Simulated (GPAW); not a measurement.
Ge on a Si site in SiC (monolayer), Ge K edge of atom 1, with 3 C at 1.86 Å (trigonal planar; the defect atom itself). Method: GPAW, PBE, excited-electron core hole (neutral cell), 14-atom cell with 8.2 Å between holes, 3×3×1 k points, dipole transitions, Gaussian full width 1.96 eV up to 4 eV, rising linearly to 3.5 eV at 25 eV.

```xyz
14
Lattice="-1.5500 8.0540 0.0000 -7.7500 2.6847 0.0000 0.0000 0.0000 10.4000" Properties=species:S:1:pos:R:3
Ge   -7.7500    2.6847    5.2000
Si   -1.5519    2.7059    5.2000
Si   -4.6306    2.6757    5.2000
Si   -3.1175    5.3571    5.2000
Si   -6.1809    5.3848    5.2000
Si   -4.6729    8.0629    5.2000
Si   -7.7462    8.0298    5.2000
C    -6.1379    3.6114    5.2000
C    -7.7386    6.2489    5.2000
C    -3.1000    3.5796    5.2000
C    -1.5535    6.1945    5.2000
C    -4.6424    6.2818    5.2000
C    -1.6087    0.9328    5.2000
C    -6.2190    8.9467    5.2000
```

Energy from the bottom of the conduction band, which holds the excited electron; a common scale on which the isotropic spectrum has a mean of 1 over the first 20 eV.

```tsv
E (eV)	curve 1	curve 2
-2.0	0.14	0.00
-1.5	0.54	0.00
-1.0	1.43	0.00
-0.5	2.70	0.00
0.0	3.65	0.01
0.5	3.55	0.04
1.0	2.62	0.10
1.5	1.58	0.22
2.0	0.91	0.38
2.5	0.60	0.58
3.0	0.44	0.82
3.5	0.37	1.11
4.0	0.41	1.40
4.5	0.61	1.60
5.0	0.91	1.67
5.5	1.13	1.63
6.0	1.12	1.53
6.5	0.91	1.44
7.0	0.64	1.37
7.5	0.47	1.31
8.0	0.43	1.26
8.5	0.49	1.23
9.0	0.61	1.23
9.5	0.73	1.24
10.0	0.79	1.23
10.5	0.78	1.16
11.0	0.73	1.06
11.5	0.70	0.93
12.0	0.71	0.81
12.5	0.75	0.70
13.0	0.79	0.61
13.5	0.79	0.55
14.0	0.75	0.53
14.5	0.70	0.55
15.0	0.65	0.60
15.5	0.61	0.67
16.0	0.61	0.78
16.5	0.63	0.95
17.0	0.66	1.18
17.5	0.70	1.47
18.0	0.75	1.78
18.5	0.80	2.02
19.0	0.85	2.11
19.5	0.89	2.03
20.0	0.93	1.80
20.5	0.95	1.50
```

The curves are for the electric vector along different Cartesian axes of the cell as given, for this one atom. Which is which?

Curve 1: along z, main maxima 0.2 eV (3.76), 5.8 eV (1.16) and 13.2 eV (0.79). Curve 2: along x (the other in-plane axis gives the same curve within 3 %), main maxima 5.0 eV (1.67) and 19.0 eV (2.11). A K edge sees empty p states; at this planar three-fold site the curve for the electric vector normal to the plane peaks at 0.2 eV, where it is mainly π* that absorbs: that direction carries over 70 % of the weight there. Each direction probes the empty orbitals that point along it. The script folds with a Gaussian, whereas the core hole's own line is a Lorentzian, so the onset is too steep and the first peak too high. Some eV above the zero the states pass the vacuum level, and features normal to the sheet may then be states of the box.

Run times and hardware (GPAW, PBE, Si6GeC7, 14 atoms, cutoff 400 eV), all on 4 MPI ranks of Arm Neoverse N1, shared host:

| run | k-mesh | spectrum's k-mesh | empty bands | core hole | wall time |
| --- | --- | --- | --- | --- | --- |
| SCF | 4×4×1 | – | – | – | 55 s |
| core-level spectrum | 3×3×1 | 3×3×1 | 170 | XCH | 2.8 min |

[Banner, clock and machine lines of the logs are left out without a mark of their own.]

[Logs are printed without paths, hosts, clocks, repeated set-up lines and the standing remarks that a program may print on its own settings, such as how far it seeks lower states.]

[Hosts, paths, dates, database ids (printed as entryN), source tags and the programs' standing remarks are cut or masked in the printed files.]

[Lists of maxima count a maximum above −3 eV only where it reaches 4 % of the highest in the window and stands out from its surroundings by 2 % of it (1.5 % where it reaches 55 %); shoulders and weaker maxima are passed over, and of the rest the first, up to two pre-edge ones and the few strongest are named.]
